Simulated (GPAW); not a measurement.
Two runs on ZnBr2 (1T monolayer).

The cell holds 3 atoms: 1 Zn and 2 Br. Its edges and angles: a = 3.660 Å, b = 3.660 Å, c = 13.800 Å, α = 90.0°, β = 90.0°, γ = 120.0°. Vacuum lies along c.

```xyz
3
Lattice="3.6599 0.0000 0.0000 -1.8299 3.1695 0.0000 0.0000 0.0000 13.8000" Properties=species:S:1:pos:R:3
Zn    0.0000    0.0000    6.9000
Br    0.0000    2.1130    8.3573
Br    1.8299    1.0565    5.4427
```

The structure was relaxed with LDA. The runs that relaxed it are not among those shown.

The first (GPAW, one-shot HSE06 on LDA, PAW, 9×9×1 mesh, static) moved the gap on the mesh from 3.46 eV to 4.88 eV.

Question: What gap does the second give (GPAW, one-shot PBE0 on LDA, PAW, 9×9×1 mesh, static)?

5.68 eV, that is +0.80 eV from the first. A hybrid holds a fixed share of exchange, and no screening is computed.

Wall times in the study that this comes from, which may hold more runs than are used here (GPAW, ZnBr2, 3 atoms, k-mesh 9×9×1, cutoff 600 eV), all on 8 MPI ranks of Intel Xeon Platinum 8375C at 2.90GHz (Ice Lake), shared host:

| run | level | wall time |
| --- | --- | --- |
| SCF | LDA | 12 s |
| hybrid levels | HSE06 on LDA | 12 s |
| hybrid levels | PBE0 on LDA | 16 s |

Each time is that of one step. Some steps read the files of earlier runs, which need not all be listed here.

[Paths, hosts, dates, memory and timing lines, banners, echoed tables and standing remarks are left out of the program output.]

[Logs are printed without paths, hosts, clocks, repeated set-up lines and the standing remarks that a program may print on its own settings, such as how far it seeks lower states.]

[Runs of the session that timed out or met a known fault of the program may be left out.]

[Hosts, paths, dates, database ids (printed as entryN), source tags and the programs' standing remarks are cut or masked in the printed files.]
